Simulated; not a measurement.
# Germanene monolayer in a perpendicular field

What dipole does a perpendicular field induce in the germanene monolayer? A positive field points along +c.

Calculated with an electronic-structure code; plane-wave DFT, RPBE-D3(BJ), built-in PAW.

Most raw output is cut from this account.

## Step 1: The starting structure

The cell holds 2 atoms: 2 Ge. Its edges and angles: a = 4.060 Å, b = 4.060 Å, c = 18.690 Å, α = 90.0°, β = 90.0°, γ = 120.0°. Vacuum lies along c.

## Step 2: Relaxing the slab

The starting cell is a guess, so the in-plane lattice and the atoms are relaxed first, with the slab cut off from its images along the normal. The program lengthens the vector along the normal by itself, so c and the volume that it reports differ from the typed ones.

Contents of input.yaml:

```yaml
crystal:
  lattice:
    - [4.06, 0.0, 0.0]
    - [-2.03, 3.5160631394, 0.0]
    - [0.0, 0.0, 18.69]
  atoms:
    - { symbol: Ge, position: [0.6666666667, 0.3333333333, 0.481540931] }
    - { symbol: Ge, position: [0.3333333333, 0.6666666667, 0.518459069] }
  periodic: [true, true, false]
kpoints:
  mp_grid: { grid: [12, 12, 1] }
hamiltonian:
  xc: rpbe
  dispersion: d3bj
scf:
  occupations: { method: fermi_dirac, width: 0.05 }
  convergence: { dr2_threshold: 1.0e-09 }
relax:
  f_tol: 0.004
  max_steps: 90
  cell: {}
output:
  write_potential: true
  write_density: true
  volumetric_format: npy
```

The run is started by

```console
$ dft run input.yaml --threads 2 --pin off --max-ram 3072MiB --backend cpu --events-out ev --progress --plain --runs-dir out
```

Run time: 40 s. Hardware: 2 threads of Arm Neoverse N1, shared host; peak memory 0.57 GiB; 76 s of CPU time.

The steps of the relaxation:

| step | energy less that of the first step (eV) | largest force component (eV/Å) | volume (Å³) |
| --- | --- | --- | --- |
| 1 | 0.0000 | 0.1484 | 359.45 |
| 2 | -0.0455 | 0.1344 | 346.61 |
| 3 | -0.0544 | 0.1386 | 336.52 |
| 4 | -0.0571 | 0.0052 | 338.17 |
| 5 | -0.0571 | 0.0001 | 338.03 |
| 6* | -0.0567 | 0.0002 | 338.03 |

Relaxation steps marked * repeat the geometry before them on a plane-wave basis chosen anew for their cell, so energy and pressure can jump there.

Forces are held to the 12 operations that the run works with; a distortion that breaks them can't arise in this run.

| cell as run | before | after | change |
| --- | --- | --- | --- |
| a (Å) | 4.060 | 3.937 | -3.0 % |
| b (Å) | 4.060 | 3.937 | -3.0 % |

Final coordinates:

```xyz
2
Lattice="3.9372 0.0000 0.0000 -1.9686 3.4097 0.0000 0.0000 0.0000 25.1800" Properties=species:S:1:pos:R:3
Ge    1.9686    1.1366    8.9929
Ge    0.0000    2.2731    9.6971
```

Numbers from this step:

- energy at zero smearing: -8602.5806 eV

The lattice constant a goes from 4.060 to 3.937 Å.

## Step 3: Single point, field 0

A sawtooth potential applies the field, turning back in the middle of the vacuum. With the dipole correction the typed value is the field outside the slab. The induced dipole is small, so the SCF threshold is tight.

The cell differs from the one that the last finished run ended in (c 25.180 → 18.704 Å).

Contents of input.yaml:

```yaml
crystal:
  lattice:
    - [3.9371622769, 0.0, 0.0]
    - [-1.9685811385, 3.4096825507, 0.0]
    - [0.0, 0.0, 18.7041945175]
  atoms:
    - { symbol: Ge, position: [0.6666666667, 0.3333333333, 0.481175492] }
    - { symbol: Ge, position: [0.3333333333, 0.6666666667, 0.518824508] }
kpoints:
  mp_grid: { grid: [12, 12, 1] }
  band_path:
    path: [[0, 0, 0], [0.5, 0, 0], [0.33333333, 0.33333333, 0], [0, 0, 0]]
    npoints: 16
hamiltonian:
  xc: rpbe
  dispersion: d3bj
scf:
  occupations: { method: fermi_dirac, width: 0.05 }
  convergence: { dr2_threshold: 1.0e-10 }
efield:
  axis: 3
  dipole_correction: true
  ramp_position: 0.97
  ramp_width: 0.06
  amplitude: 0
output:
  dos: { projected: true, e_range: [-6, 5] }
  bader: true
  write_potential: true
  write_density: true
  volumetric_format: npy
  elf: true
```

Wall time 39 s (2 threads); peak memory 0.44 GiB; 65 s of CPU time.

This step gave:

* energy at zero smearing: -8602.5811 eV
* work function, upper face: 4.346 eV
* dipole along the normal: -7.62e-7 e·Å

Running mean over a fixed 2.8 Å (it still follows the layers) of the planar mean; the ramp of the sawtooth is left out. Table of electron's electrostatic potential energy less the Fermi level by z:

| z (Å) | electron's electrostatic potential energy less the Fermi level (eV) |
| --- | --- |
| 3.0 | 4.35 |
| 3.5 | 4.35 |
| 4.0 | 4.35 |
| 4.5 | 4.35 |
| 5.0 | 4.34 |
| 5.5 | 4.33 |
| 6.0 | 4.28 |
| 6.5 | 4.11 |
| 7.0 | 3.45 |
| 7.5 | 1.78 |
| 8.0 | -0.769 |
| 8.5 | -3.22 |
| 9.0 | -4.64 |
| 9.5 | -4.88 |
| 10.0 | -3.94 |
| 10.5 | -1.85 |
| 11.0 | 0.809 |
| 11.5 | 2.89 |
| 12.0 | 3.94 |
| 12.5 | 4.24 |
| 13.0 | 4.32 |
| 13.5 | 4.34 |
| 14.0 | 4.34 |
| 14.5 | 4.35 |
| 15.0 | 4.35 |
| 15.5 | 4.35 |

The density of states has structure finer than the step of the table below, so its rows give means over 0.25 eV, whole bins alone (the curve runs from -6 to 1.99 eV). Peaks (eV: height): -3.630: 1.38, -2.220: 4.03, -1.620: 2.33, 0.530: 1.10, 0.750: 2.46.

The density of states by energy, zero at the Fermi level; means over each step:

| energy (eV) | density of states (states/eV a cell) |
| --- | --- |
| -5.75 | 0.366 |
| -5.50 | 0.345 |
| -5.25 | 0.316 |
| -5.00 | 0.297 |
| -4.75 | 0.286 |
| -4.50 | 0.283 |
| -4.25 | 0.305 |
| -4.00 | 0.298 |
| -3.75 | 0.841 |
| -3.50 | 0.574 |
| -3.25 | 0.530 |
| -3.00 | 0.571 |
| -2.75 | 0.613 |
| -2.50 | 0.727 |
| -2.25 | 2.24 |
| -2.00 | 2.06 |
| -1.75 | 1.37 |
| -1.50 | 1.96 |
| -1.25 | 1.81 |
| -1.00 | 1.40 |
| -0.75 | 0.998 |
| -0.50 | 0.655 |
| -0.25 | 0.191 |
| 0.00 | 0.0375 |
| 0.25 | 0.156 |
| 0.50 | 0.497 |
| 0.75 | 1.36 |
| 1.00 | 0.953 |
| 1.25 | 0.812 |
| 1.50 | 0.762 |
| 1.75 | 0.785 |

Projected DOS per atom over height of the atomic layer and energy from the Fermi level. Layers: Ge Ge from below.

Values in states/eV, 22 rows by 2 columns, each cell a mean:
```
0.39 0.39
0.37 0.37
0.43 0.43
0.60 0.60
0.15 0.15
0.03 0.03
0.20 0.20
0.48 0.48
0.80 0.80
0.94 0.94
0.69 0.69
1.20 1.20
0.35 0.35
0.29 0.29
0.26 0.26
0.45 0.45
0.16 0.16
0.15 0.15
0.14 0.14
0.15 0.15
0.17 0.17
0.18 0.18
```
Columns: height of the atomic layer (Å) from 9 to 9.70; rows upwards: energy from the Fermi level (eV) from -5.96 to 1.96.

Electronic bands along the path, in eV, zero at the Fermi level:

| point | band 12 | band 13 | band 14 | band 15 | band 16 | band 17 | band 18 |
| --- | --- | --- | --- | --- | --- | --- | --- |
| Γ | -3.57 | -0.28 | -0.28 | 1.19 | 2.20 | 4.08 | 4.13 |
| halfway | -4.76 | -2.24 | -1.29 | 2.02 | 2.49 | 4.51 | 4.85 |
| M | -7.42 | -1.95 | -1.19 | 0.69 | 1.92 | 5.48 | 6.34 |
| halfway | -7.55 | -3.13 | -0.75 | 0.59 | 3.76 | 5.08 | 6.21 |
| K | -8.24 | -3.85 | 0.00 | 0.00 | 4.46 | 6.75 | 6.75 |
| halfway | -5.18 | -2.08 | -2.03 | 2.13 | 3.88 | 4.02 | 5.11 |
| Γ | -3.57 | -0.28 | -0.28 | 1.19 | 2.20 | 4.08 | 4.13 |

Electrostatic potential energy in the ca plane at fractional y = 0.333, with atoms of Ge within 0.2 Å of it. With pseudopotentials it is smooth inside the atoms' cores, unlike the true potential.

Values in eV, 5 rows by 16 columns, each cell a mean:
```
  2   2   2   2   2   2   0 -12  -7   2   2   2   2   2   2   2
  2   2   2   2   2   2  -2 -20 -13   2   2   2   2   2   2   2
  2   2   2   2   2   2   0 -14  -8   2   2   2   2   2   2   2
  2   2   2   2   2   2   2  -1  -3   1   2   2   2   2   2   2
  2   2   2   2   2   2   2  -1  -3   1   2   2   2   2   2   2
```
Columns run along c (18.7 Å; values clipped at the 3rd and 97th percentile), rows up along a (3.9 Å). Atoms in or near the plane, at fractional coordinates: Ge at (0.48, 0.67).

Valence density in the ca plane at fractional y = 0.333, with atoms of Ge within 0.2 Å of it. It is the smooth field of the valence electrons, not physical close to the nuclei.

Values in e/Å³, 5 rows by 16 columns, each cell a mean:
```
 0  0  0  0  0  0  0  1  0  0  0  0  0  0  0  0
 0  0  0  0  0  0  0 14  2  0  0  0  0  0  0  0
 0  0  0  0  0  0  0  1  0  0  0  0  0  0  0  0
 0  0  0  0  0  0  0  0  0  0  0  0  0  0  0  0
 0  0  0  0  0  0  0  0  0  0  0  0  0  0  0  0
```
Columns run along c (18.7 Å), rows up along a (3.9 Å). Atoms in or near the plane, at fractional coordinates: Ge at (0.48, 0.67).

ELF in the ca plane at fractional y = 0.333, with atoms of Ge within 0.2 Å of it. It is the smooth field of the valence electrons, not physical close to the nuclei.

Ten even steps from '0' (0.00) to '9' (0.64), each cell a mean:
```
00000000000000002589878875310000000000000000
00000000000000014897434554200000000000000000
00000000000000026996101443100000000000000000
00000000000000025996202453100000000000000000
00000000000000014798656764210000000000000000
00000000000000001468889986310000000000000000
00000000000000000124677787520000000000000000
00000000000000000012466787520000000000000000
00000000000000000246788887420000000000000000
```
Columns run along c (18.7 Å), rows up along a (3.9 Å). Atoms in or near the plane, at fractional coordinates: Ge at (0.48, 0.67).

The work function of the upper face is 4.35 eV.

## Step 4: Single point, field 0.1 V/Å

Edit input.yaml of step 3 so:

```diff
@@ -24,6 +24,4 @@
   ramp_width: 0.06
-  amplitude: 0
+  amplitude: 0.1
 output:
-  dos: { projected: true, e_range: [-6, 5] }
-  bader: true
   write_potential: true
@@ -31,2 +29 @@
   volumetric_format: npy
-  elf: true
```

Elapsed: 17 s, on 2 threads; peak memory 0.41 GiB; 28 s of CPU time.

The dipole is 0.0257 e·Å.

## Step 5: Atoms held, field -0.1 V/Å

Edit input.yaml of step 4 so:

```diff
@@ -24,3 +24,3 @@
   ramp_width: 0.06
-  amplitude: 0.1
+  amplitude: -0.1
 output:
```

It took 18 s on 2 threads; peak memory 0.41 GiB.

The dipole is -0.0257 e·Å.

## Step 6: Atoms held, field 0.5 V/Å

Edit input.yaml of step 5 so:

```diff
@@ -24,3 +24,3 @@
   ramp_width: 0.06
-  amplitude: -0.1
+  amplitude: 0.5
 output:
```

Elapsed: 19 s, on 2 threads; peak memory 0.41 GiB.

The dipole is 0.129 e·Å, and the gap 0.051 eV.

## Step 7: Atoms held, field -0.3 V/Å

Edit input.yaml of step 6 so:

```diff
@@ -24,4 +24,6 @@
   ramp_width: 0.06
-  amplitude: 0.5
+  amplitude: -0.3
 output:
+  dos: { projected: true, e_range: [-6, 5] }
+  bader: true
   write_potential: true
@@ -29 +31,2 @@
   volumetric_format: npy
+  elf: true
```

Elapsed: 38 s, on 2 threads; peak memory 0.42 GiB; 67 s of CPU time.

The dipole is -0.0770 e·Å, and the gap 0.031 eV.

## Step 8: Response, atoms held

This step: plane-wave DFT, RPBE-D3(BJ), built-in PAW; response to a field along the normal, atoms held.

The dipoles give the slope, and the difference of two potentials shows where the field is screened.

Numbers from this step:

| Item | Value |
| --- | --- |
| equivalent conductor thickness p/(ε₀AE) | 3.458 Å |
| distance between the outer atoms | 0.7042 Å |

Dipole of the cell against applied field:

| applied field (V/Å) | dipole of the cell (e·Å) |
| --- | --- |
| -0.300 | -0.0770 |
| -0.100 | -0.0257 |
| 0.000 | -7.6e-7 |
| 0.100 | 0.0257 |
| 0.500 | 0.129 |

Local field over the applied field, running mean. From the potentials at -0.1 and 0.1 V/Å; running mean over 2.5 Å. Table of local field over applied field by z:

z (Å), local field over applied field and a bar:
```
      4.5      0.997 ##############################
      5.0      0.992 ##############################
      5.5      0.979 #############################
      6.0      0.947 ############################
      6.5      0.872 ##########################
      7.0      0.734 ######################
      7.5      0.547 ################
      8.0      0.368 ##########
      8.5      0.212 #####
      9.0      0.090 #
      9.5      0.062 
     10.0      0.155 ###
     10.5      0.301 ########
     11.0      0.471 #############
     11.5      0.660 ###################
     12.0      0.824 ########################
     12.5      0.923 ############################
     13.0      0.969 #############################
     13.5      0.988 ##############################
     14.0      0.996 ##############################
     14.5      0.999 ##############################
```

Electrons, planar mean, per unit field. The induced electron density by z:

z (Å), induced electron density (e/Å³ per V/Å) and a bar from the least value:
```
      4.5    0.00001 ###############
      5.0    0.00004 ###############
      5.5    0.00010 ###############
      6.0    0.00027 ################
      6.5    0.00065 #################
      7.0    0.00153 ####################
      7.5    0.00313 ##########################
      8.0    0.00404 ##############################
      8.5    0.00133 ####################
      9.0   -0.00087 ###########
      9.5    0.00052 ################
     10.0    0.00012 ###############
     10.5   -0.00344 #
     11.0   -0.00376 
     11.5   -0.00212 ######
     12.0   -0.00092 ###########
     12.5   -0.00039 #############
     13.0   -0.00015 ##############
     13.5   -0.00006 ##############
     14.0   -0.00002 ##############
     14.5   -0.00001 ##############
```

The smaller of the gaps on the path and on the k-mesh, counted as 0 under 0.03 eV. Gap against applied field:

| applied field (V/Å) | gap (eV) |
| --- | --- |
| -0.300 | 0.0306 |
| -0.100 | 0 |
| 0.000 | 0 |
| 0.100 | 0 |
| 0.500 | 0.051 |

By hand: between -0.1 and 0.1 V/Å the dipole changes by 0.05132 e·Å, a slope of 0.2566 e·Å²/V. A perfect conductor of thickness t has p = ε₀AEt, so t = 180.95 × 0.2566 / 13.424 = 3.46 Å (e/ε₀ = 180.95 V·Å, A in Å²).

The induced dipole is that of a conductor 3.46 Å thick.

## Step 9: A changed input

This step: plane-wave DFT, RPBE-D3(BJ), built-in PAW.

A run with a changed input: it repeats the earlier run at 0.1 V/Å with efield.dipole_correction from true to false.

Edit input.yaml of step 7 so:

```diff
@@ -21,9 +21,7 @@
   axis: 3
-  dipole_correction: true
+  dipole_correction: false
   ramp_position: 0.97
   ramp_width: 0.06
-  amplitude: -0.3
+  amplitude: 0.1
 output:
-  dos: { projected: true, e_range: [-6, 5] }
-  bader: true
   write_potential: true
@@ -31,2 +29 @@
   volumetric_format: npy
-  elf: true
```

Elapsed: 15 s, on 2 threads; peak memory 0.41 GiB; 28 s of CPU time.

| quantity | this run | earlier run | difference |
| --- | --- | --- | --- |
| dipole along the normal (e·Å) | 0.03148 | 0.02566 | 0.0058 |

With the dipole correction off, the periodic images add a field of their own to the typed one.

It moves by +0.00582 e·Å.

These numbers are not those of the isolated slab.

## Step 10: The same run with other settings

An input spoilt on purpose, to show how the run answers: it repeats the earlier run at 0.1 V/Å with efield.amplitude from 0.1 to 0 and efield.dipole_correction from true to false, and scf.max_iter set to 80.

Edit input.yaml of step 9 so:

```diff
@@ -19,2 +19,3 @@
   convergence: { dr2_threshold: 1.0e-10 }
+  max_iter: 80
 efield:
@@ -24,3 +25,3 @@
   ramp_width: 0.06
-  amplitude: 0.1
+  amplitude: 0
 output:
```

Elapsed: 0.02 s, on 2 threads; peak memory 0.06 GiB.

The program refused the input before any cycle.

The program's message: “Error: invalid value for `efield.amplitude`: is zero with dipole_correction: false — the section would apply nothing; set a non-zero amplitude, enable dipole_correction, or remove the block”

The fault put into the input: a field block that applies nothing.

## Step 11: Outcome

| Property | Result |
| --- | --- |
| gap without field | none |
| work function, upper face | 4.35 eV |
| equivalent conductor thickness, atoms held | 3.46 Å |

The induced dipole equals that of a perfect conductor 3.46 Å thick, while the outer atoms lie 0.70 Å apart. A gap of 0.05 eV has opened at 0.5 V/Å. Spin-orbit coupling is left out. RPBE with D3(BJ) overbinds, and the relaxed cell is some per cent too small. With this functional, D3(BJ) tends to leave the relaxed cell short of measured lattice constants, by some per cent.

[Logs are printed without paths, hosts, clocks, repeated set-up lines and the standing remarks that a program may print on its own settings, such as how far it seeks lower states.]

[Hosts, paths, dates, database ids (printed as entryN), source tags and the programs' standing remarks are cut or masked in the printed files.]

[Maps of the electrostatic potential energy from the program leave out the sawtooth potential of an applied field or a dipole correction, so their vacuum need not be flat; planar profiles and work functions include it.]
